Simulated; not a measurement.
## CaI2 (2H monolayer): the gap up the ladder of methods

Aim: the gap of CaI2 (2H monolayer) at several levels of theory on one structure, with the time that each takes.

Program: an electronic-structure code. Level of theory: density functionals, hybrids and G0W0, plane waves, PAW. Results are calculated unless marked as measured.

### 1. The structure

The cell holds 3 atoms: 1 Ca and 2 I. Its edges and angles: a = 4.377 Å, b = 4.377 Å, c = 31.000 Å, α = 90.0°, β = 90.0°, γ = 120.0°. Vacuum lies along c.

The structure was relaxed with PBE. The runs that relaxed it are not among those shown. Spin-orbit coupling is left out unless a step names it. The default PAW set here is soft_2. Its files were made with PBE. The Coulomb interaction is cut off across the vacuum.

### 2. PBE on the 6×6×1 mesh

Levels along a band path, at the cheap level, show where the edges lie and whether the meshes to come will hold them.

This step: DFT, PBE, plane waves, PAW.

input.yaml

```yaml
crystal:
  lattice:
    - [4.3768936051, 0.0, 0.0]
    - [-2.1884468026, 3.7905010517, 0.0]
    - [0.0, 0.0, 31.0]
  atoms:
    - { symbol: Ca, position: [0.3333333333, 0.6666666667, 0.5] }
    - { symbol: I, position: [0.6666666667, 0.3333333333, 0.5627600542] }
    - { symbol: I, position: [0.6666666667, 0.3333333333, 0.4372399458] }
  periodic: [true, true, false]
kpoints:
  mp_grid: { grid: [6, 6, 1] }
  band_path:
    path:
      - [0, 0, 0]
      - [0.5, 0, 0]
      - [0.3333333333333, 0.3333333333333, 0]
      - [0, 0, 0]
    npoints: 10
hamiltonian:
  xc: pbe
scf:
  occupations: { method: fermi_dirac, width: 0.02 }
  n_extra_bands: 5
output:
  eigenvalues: true
  forces: true
  stress: true
  write_density: true
  write_potential: true
  elf: true
  volumetric_format: npy
```

Command:

```console
dft run input.yaml --threads 4 --pin off --max-ram 13824MiB --backend cpu --events-out ev --progress --plain --runs-dir out
```

Numbers of over 12 decimals in the logs are rounded to 6 here.

What it wrote:

```text
scf.n_extra_bands = 5 over 22 filled bands (N_el = 44.0): the run solves 27 bands
Engine: dft, aarch64-unknown-linux-gnu
Pseudopotentials: kind: paw
Pseudopotential: Ca, paw, valence charge 10, recommended cutoff 420 eV (normal), Ca.paw
Pseudopotential: I, paw, valence charge 17, recommended cutoff 420 eV (normal), I.paw
Functional definition: PBE
  parameter kappa = 0.804
  parameter beta = 0.066725
  exchange = pbe_x(kappa = kappa, mu = beta*pi^2/3)
  correlation = pbe_c(beta = beta)
Crystal: 3 atoms, lattice volume = 514.309 Å³
Basis set: ecut = 420 eV, 10129 PW (Γ), exchange–correlation on 60×60×432 points (8 copies of the dense FFT grid, shifted against one another)
Bands: 27, of which v1, the nominal top of the filled ones, is band 22 counted from 1 (21 counted from 0)
Symmetry: 12 space group operations
Space group: P-6m2 (ITA 187), of the structure as read, at distance tolerance 8.0e-5 Å
k-points: 7 of 36 (time reversal used)
Non-local potential: Ca, projectors of the file, l = 0: 3, l = 1: 2, l = 2: 2
Non-local potential: I, projectors of the file, l = 0: 2, l = 1: 2, l = 2: 2, l = 3: 2
PAW form: soft (Blöchl's): semilocal exchange-correlation on the pseudo side does not see the compensation charge
PAW one-centre angular grid: Ca, 110 points (default); XC on 64 Gauss nodes
PAW one-centre angular grid: I, 590 points (default); XC on 64 Gauss nodes
Initial density: superposition of atomic densities (neutral atoms: chi_scale 0, normalization atom), corrected by the library's trained network
Initial wavefunctions: pseudopotential atomic-orbital guess
Functional: x = pbe(κ = 0.804, μ = 0.219515), c = pbe(β = 0.066725)
SCF iter   1: F=—  HF=-16847.295615 eV  |F-HF|=—  |Δ(HF+E_count)|=         —  Δρ=7.72e-4  dr2=1.18e-2  ethr=1.77e-3  ⟨swp⟩=21.6  Hψ=1840  notcnv=0
preconditioner: auto → Resta (q_TF=auto, 1.811 Å⁻¹)  ε∞=1.6  [insulator: Δε(μ)=3.267 eV  Ē_g=8.399 eV  σ=0.020 eV  W_gap=1.00  n_scr=58 (ndim 8)  ℏωp=6.5 eV  f_vac=0.750  D(μ)=0.00/eV (n_scr^D=0)  ε∞_Penn≈1.6  vacuum switching on, ρ_ref=5.1e-3 e/Å³]
SCF iter   2: F=—  HF=-16847.294929 eV  |F-HF|=—  |Δ(HF+E_count)|=   6.87e-4  Δρ=3.45e-4  dr2=1.70e-3  ethr=2.68e-5  ⟨swp⟩=5.4  Hψ=552  notcnv=0  defer=7
SCF iter   3: F=—  HF=-16847.295094 eV  |F-HF|=—  |Δ(HF+E_count)|=   1.65e-4  Δρ=1.63e-4  dr2=2.05e-4  ethr=3.87e-6  ⟨swp⟩=3.9  Hψ=395  notcnv=0  defer=7
SCF iter   4: F=—  HF=-16847.296012 eV  |F-HF|=—  |Δ(HF+E_count)|=   9.18e-4  Δρ=2.93e-5  dr2=7.94e-6  ethr=4.65e-7  ⟨swp⟩=2.6  Hψ=283  notcnv=0  defer=7
SCF iter   5: F=—  HF=-16847.296174 eV  |F-HF|=—  |Δ(HF+E_count)|=   1.63e-4  Δρ=6.43e-6  dr2=2.65e-7  ethr=1.80e-8  ⟨swp⟩=4.0  Hψ=418  notcnv=0  defer=7
SCF iter   6: F=-16847.296175 eV  HF=-16847.296175 eV  |F-HF|=1.93e-7  |Δ(HF+E_count)|=   2.07e-7  Δρ=1.97e-6  dr2=2.40e-8  ethr=2.27e-10  ⟨swp⟩=22.6  Hψ=1776  notcnv=0
SCF 1 converged in 6 iterations: F = -16847.296175 eV  dr2 = 2.40e-8
[...]
NSCF: frozen V_eff on 31 k-points
WARN: The output density's exchange-correlation potential varies sharply where the density is thin. Do not read a vacuum level from v_tot or v_xc, or from such a field of the output density. On a cell that repeats whose density bears no net charge and no dipole along the vacuum's axis use v_es (v_loc + v_h of the components); under efield.dipole_correction with no amplitude use v_es + v_field, which holds any externa [...]
SCF converged after 6 iterations
Free energy (F): -16847.296175 eV
Harris-Foulkes:  -16847.296175 eV  (|F-HF|=1.93e-7)
Internal energy: -16847.296175 eV  (E = F + TS)
E sigma→0 (E₀):  -16847.296175 eV
Fermi energy:    -5.070825 eV
--- Per-component energies (eV) ---
  E_band       = -1420.782630
  E_kinetic    = 654.503331
  E_local      = -65087.635016  (includes V_loc(G=0)·N_el)
  E_nonlocal   = -117.445534
  E_hartree    = 32228.598255
  E_xc         = -393.244295
  E_vxc        = -428.158576  (∫ρ·V_xc dr)
  E_paw        = -10491.716382  (= ΣΔE_a)
  E_vpaw       = -899.224417  (= ΣTr[D̂ρ^β])
  E_aug_tail   = -0.000030  (compensation charges beyond the density's cutoff)
  E_ewald      = 26359.643495
  E_smearing   = -0.000000  (= −TS)
  E_closure    = 0.000000  (closes the sum)
  Σ components = -16847.296175   (vs F -16847.296175, Δ=0.00e0)
--- Forces (eV/Å), atoms counted from 1 ---
  atom   1  Ca     0.00000000    -0.00000000     0.00000000
  atom   2  I     -0.00000000    -0.00000000     0.00079713
  atom   3  I     -0.00000000    -0.00000000    -0.00079713
  max |Σ_I F_I| component: 2.20e-17 eV/Å
--- 2D stress c σ (N/m, compression-positive) ---
        0.013478      -0.000000       0.000000
       -0.000000       0.013478       0.000000
        0.000000       0.000000       0.000000
  P = ½ c Tr σ = 0.0135 N/m
--- Band table (eV; the first three rows and the last of 7) ---
  k-point 0: bands = [... 18 lower, -7.0348, -7.0348, -6.7265, -6.7265, -2.5417, -2.3897, -1.8881, -1.8881, ... 1 higher]
  k-point 1: bands = [... 18 lower, -7.2757, -7.0991, -7.0005, -6.8873, -2.7344, -1.8294, -1.8021, -1.7871, ... 1 higher]
  k-point 2: bands = [... 18 lower, -8.0934, -7.2250, -7.1689, -6.9366, -3.2418, -1.6088, -1.4750, -1.4705, ... 1 higher]
  k-point 6: bands = [... 18 lower, -8.2567, -8.2113, -7.9127, -6.8819, -2.7822, -1.7816, -1.1581, -1.0194, ... 1 higher]
```

Wall time 8.1 s (4 threads of Arm Neoverse V1, shared host); peak memory 0.8 GiB; 30 s of CPU time.

The column dr2 measures how far the density is from self-consistency, as an energy; F and HF (Harris–Foulkes) agree once it is small.

This step gave:

- filled bands: 22
- gap: 3.319 eV
- valence top at: Γ
- conduction bottom at: M
- least direct gap: 3.488 eV
- cell height: 31 Å
- thickness between outer atoms: 3.891 Å
- ionisation potential (top face): 6.727 eV
- electron affinity (top face): 3.407 eV

The gap is indirect, with the least direct gap 0.17 eV higher.

### 3. PBE+SOC on the 6×6×1 mesh

The many-body steps leave out spin-orbit coupling, so its effect is taken from a two-component run, with twice the bands.

This step: DFT, PBE with spin-orbit coupling, plane waves, PAW.

Changes to input.yaml since step 2:

```diff
@@ -22,4 +22,7 @@
 scf:
-  occupations: { method: fermi_dirac, width: 0.02 }
-  n_extra_bands: 5
+  occupations: { method: fixed }
+  n_extra_bands: 10
+magnetization:
+  noncollinear: true
+  spin_orbit: true
 output:
@@ -28,5 +31 @@
   stress: true
-  write_density: true
-  write_potential: true
-  elf: true
-  volumetric_format: npy
```

What it wrote:

```text
[...]
non-collinear run that drives no moment, with spin-orbit: no starting moment large enough to seed its density (crystal.atoms[].spin), no starting occupations that ask for one, no magnetisation constraint and no magnetic field, so the semilocal B_xc is pinned to zero
Crystal: 3 atoms, lattice volume = 514.309 Å³
Basis set: ecut = 420 eV, 10129 PW (Γ), exchange–correlation on 60×60×432 points (8 copies of the dense FFT grid, shifted against one another)
Bands: 54, of which v1, the nominal top of the filled ones, is band 44 counted from 1 (43 counted from 0)
Symmetry: 12 space group operations + 12 with time reversal
[...]
k-points: 7 of 36 (time reversal used)
Projection manifold: j_resolved (fully-relativistic pseudo-atomic orbitals)
[...]
iter 1 solved again at ethr=1.04e-3 eV; its pass at ethr=3.10e-3 eV (dr2=4.60e-1 eV) is discarded
[...]
Fermi energy:    -6.383684 eV
[...]
--- Forces (eV/Å), atoms counted from 1 ---
  atom   1  Ca    -0.00000000    -0.00000000     0.00000000
  atom   2  I     -0.00000000    -0.00000000     0.00879286
  atom   3  I     -0.00000000    -0.00000000    -0.00879286
  max |Σ_I F_I| component: 3.01e-17 eV/Å
--- 2D stress c σ (N/m, compression-positive) ---
        0.031911      -0.000000       0.000000
       -0.000000       0.031911       0.000000
        0.000000       0.000000       0.000000
  P = ½ c Tr σ = 0.0319 N/m
--- Band table (eV; the first three rows and the last of 7) ---
  k-point 0: bands = [... 40 lower, -6.7215, -6.7215, -6.3837, -6.3837, -2.5320, -2.5320, -2.3769, -2.3769, ... 6 higher]
  k-point 1: bands = [... 40 lower, -6.7651, -6.7651, -6.6785, -6.6785, -2.7223, -2.7223, -1.8388, -1.8388, ... 6 higher]
  k-point 2: bands = [... 40 lower, -7.0695, -7.0695, -6.7317, -6.7317, -3.2309, -3.2309, -1.5979, -1.5979, ... 6 higher]
  k-point 6: bands = [... 40 lower, -7.8527, -7.6422, -6.8197, -6.8086, -2.8128, -2.7300, -1.7696, -1.7664, ... 6 higher]
[key lines of the parts left out:]
SCF converged after 9 iterations
Magnetization: |M| = 0.0000 μB,  M = (+0.0000, +0.0000, +0.0000) μB
Free energy (F): -16853.405050 eV
```

The job ended after 57 s (4 threads; peak memory 2.1 GiB).

This step gave:

* filled bands: 44
* gap: 2.987 eV
* valence top at: Γ
* conduction bottom at: M
* least direct gap: 3.319 eV
* cell height: 31 Å
* thickness between outer atoms: 3.891 Å
* ionisation potential (top face): 6.384 eV
* electron affinity (top face): 3.397 eV

The gap stands −0.33 eV against PBE.

### 4. r2SCAN on the 6×6×1 mesh

The meta-GGA depends on the orbitals through the kinetic-energy density, which usually opens the gap somewhat.

This step: DFT, r2SCAN, plane waves, PAW.

Changes to input.yaml since step 3:

```diff
@@ -13,16 +13,9 @@
   band_path:
-    path:
-      - [0, 0, 0]
-      - [0.5, 0, 0]
-      - [0.3333333333333, 0.3333333333333, 0]
-      - [0, 0, 0]
-    npoints: 10
+    path: [[0.0, 0.0, 0.0], [0.5, 0.0, 0.0], [0.3333333333, 0.3333333333, 0.0]]
+    npoints: 1
 hamiltonian:
-  xc: pbe
+  xc: r2scan
 scf:
   occupations: { method: fixed }
-  n_extra_bands: 10
-magnetization:
-  noncollinear: true
-  spin_orbit: true
+  n_extra_bands: 5
 output:
@@ -31 +24,5 @@
   stress: true
+  write_density: true
+  write_potential: true
+  elf: true
+  volumetric_format: npy
```

What it wrote:

```text
[...]
Crystal: 3 atoms, lattice volume = 514.309 Å³
Basis set: ecut = 500 eV, 12911 PW (Γ), exchange–correlation on 128×128×960 points (64 copies of the dense FFT grid, shifted against one another)
Bands: 27, of which v1, the nominal top of the filled ones, is band 22 counted from 1 (21 counted from 0)
Symmetry: 12 space group operations
[...]
k-point 1: bands = [... 18 lower, -7.6223, -7.4539, -7.3470, -7.2328, -2.6273, -1.6332 (-1.6332°), -1.6191 (-1.6191°), -1.5778, ... 1 higher]
  k-point 2: bands = [... 18 lower, -8.4621, -7.5883, -7.5188, -7.2794, -3.1678, -1.3761, -1.2805, -1.2653, ... 1 higher]
  k-point 6: bands = [... 18 lower, -8.6336, -8.5832, -8.2805, -7.2224, -2.7131, -1.5939, -0.9503, -0.7954, ... 1 higher]
  ° read free of the cell's end (the report's vacuum.weakly_bound_levels)
[key lines of the parts left out:]
SCF converged after 7 iterations
Free energy (F): -16882.914044 eV
Fermi energy:    -7.070867 eV
P = ½ c Tr σ = -0.1845 N/m
```

The job ended after 10 s (4 threads; peak memory 1.5 GiB; 39 s of CPU time).

This step gave:

```yaml
gap: 3.724 eV
valence_top_at: Γ
conduction_bottom_at: M
least_direct_gap: 3.889 eV
ionisation_potential_top_face: 7.071 eV
electron_affinity_top_face: 3.347 eV
```

The gap stands +0.40 eV against PBE.

### 5. HSE06 on the 3×3×1 mesh

HSE06 mixes in a quarter of exact exchange at short range. Exchange couples all pairs of k points, which makes a full band path dear, so levels are read on the mesh and at chosen points.

This step: DFT, HSE06, plane waves, PAW.

Changes to input.yaml since step 4:

```diff
@@ -11,3 +11,3 @@
 kpoints:
-  mp_grid: { grid: [6, 6, 1] }
+  mp_grid: { grid: [3, 3, 1] }
   band_path:
@@ -16,3 +16,3 @@
 hamiltonian:
-  xc: r2scan
+  xc: hse06
 scf:
@@ -20,6 +20,5 @@
   n_extra_bands: 5
+  convergence: { dr2_threshold: 1.0e-10 }
 output:
   eigenvalues: true
-  forces: true
-  stress: true
   write_density: true
```

What it wrote:

```text
[...]
davidson cushion auto → on  (no smearing: the cushion is to keep the highest requested band from converging to the state above it; pin scf.eigensolver.cushion to override)
Crystal: 3 atoms, lattice volume = 514.309 Å³
Basis set: ecut = 420 eV, 10129 PW (Γ)
Bands: 27, of which v1, the nominal top of the filled ones, is band 22 counted from 1 (21 counted from 0)
Symmetry: 12 space group operations
[...]
k-points: 3 of 9 (time reversal used)
[...]
Internal energy: -16857.686218 eV  (E = F + TS)
E sigma→0 (E₀):  -16857.686218 eV
Fermi energy:    -7.415377 eV
[...]
--- Band table (eV) ---
  k-point 0: bands = [... 18 lower, -7.7490, -7.7490, -7.4154, -7.4154, -2.3015, -1.8271, -1.2393, -1.2393, ... 1 higher]
  k-point 1: bands = [... 18 lower, -8.8988, -7.9764, -7.8860, -7.6416, -2.8772, -1.0328, -0.8421, -0.6872, ... 1 higher]
  k-point 2: bands = [... 18 lower, -9.0985, -9.0120, -8.7155, -7.5770, -2.3712, -1.1484, -0.4573, -0.1918, ... 1 higher]
  the weakly bound empty levels are not read free of the cell's end (exact_exchange)
[key lines of the parts left out:]
Free energy (F): -16857.686218 eV
```

The job ended after 49 s (4 threads; peak memory 1.2 GiB; 3 min of CPU time).

Numbers from this step:

- gap: 4.332 eV
- valence top at: Γ
- conduction bottom at: M
- least direct gap: 4.509 eV
- ionisation potential (top face): 7.415 eV
- electron affinity (top face): 3.084 eV

The gap stands +1.01 eV against PBE.

### 6. PBE0 on the 3×3×1 mesh

PBE0 keeps its quarter of exact exchange at all distances, which suits crystals with ε∞ near 4 best.

This step: DFT, PBE0, plane waves, PAW.

Changes to input.yaml since step 5:

```diff
@@ -16,3 +16,3 @@
 hamiltonian:
-  xc: hse06
+  xc: pbe0
 scf:
@@ -20,8 +20,3 @@
   n_extra_bands: 5
-  convergence: { dr2_threshold: 1.0e-10 }
 output:
   eigenvalues: true
-  write_density: true
-  write_potential: true
-  elf: true
-  volumetric_format: npy
```

What it wrote:

```text
[...]
Crystal: 3 atoms, lattice volume = 514.309 Å³
Basis set: ecut = 420 eV, 10129 PW (Γ)
Bands: 27, of which v1, the nominal top of the filled ones, is band 22 counted from 1 (21 counted from 0)
Symmetry: 12 space group operations
[...]
k-points: 3 of 9 (time reversal used)
[...]
SCF iter   1: F=—  HF=-16847.242973 eV  |F-HF|=—  |Δ(HF+E_count)|=         —  Δρ=7.18e-4  dr2=1.16e-2  ethr=1.77e-3  ⟨swp⟩=12.0  Hψ=437  notcnv=0
[...]
Internal energy: -16856.156151 eV  (E = F + TS)
E sigma→0 (E₀):  -16856.156151 eV
Fermi energy:    -7.786979 eV
[...]
--- Band table (eV) ---
  k-point 0: bands = [... 18 lower, -8.1288, -8.1288, -7.7870, -7.7870, -1.9795, -1.4616, -0.8606, -0.8606, ... 1 higher]
  k-point 1: bands = [... 18 lower, -9.2976, -8.3579, -8.2668, -8.0217, -2.5321, -0.6703, -0.4730, -0.3035, ... 1 higher]
  k-point 2: bands = [... 18 lower, -9.4956, -9.4135, -9.1099, -7.9562, -2.0237, -0.7758, -0.0803, 0.1925, ... 1 higher]
  the weakly bound empty levels are not read free of the cell's end (exact_exchange)
[key lines of the parts left out:]
Free energy (F): -16856.156151 eV
```

The job ended after 47 s (4 threads; peak memory 1.2 GiB; 2.9 min of CPU time).

This step gave:

| Property | Result |
| --- | --- |
| gap | 5.039 eV |
| valence top at | Γ |
| conduction bottom at | M |
| least direct gap | 5.223 eV |
| ionisation potential (top face) | 7.787 eV |
| electron affinity (top face) | 2.748 eV |

The gap stands +1.72 eV against PBE.

(Part 1 of 2 ends here.)

[Paths, hosts, dates, memory and timing lines, banners, echoed tables and standing remarks are left out of the program output.]

[Logs are printed without paths, hosts, clocks, repeated set-up lines and the standing remarks that a program may print on its own settings, such as how far it seeks lower states.]

[Runs of the session that timed out or met a known fault of the program may be left out.]

[Cells called generated may have been cut or substituted from an entry of the Crystallography Open Database or the Materials Project.]

[Hosts, paths, dates, database ids (printed as entryN), source tags and the programs' standing remarks are cut or masked in the printed files.]
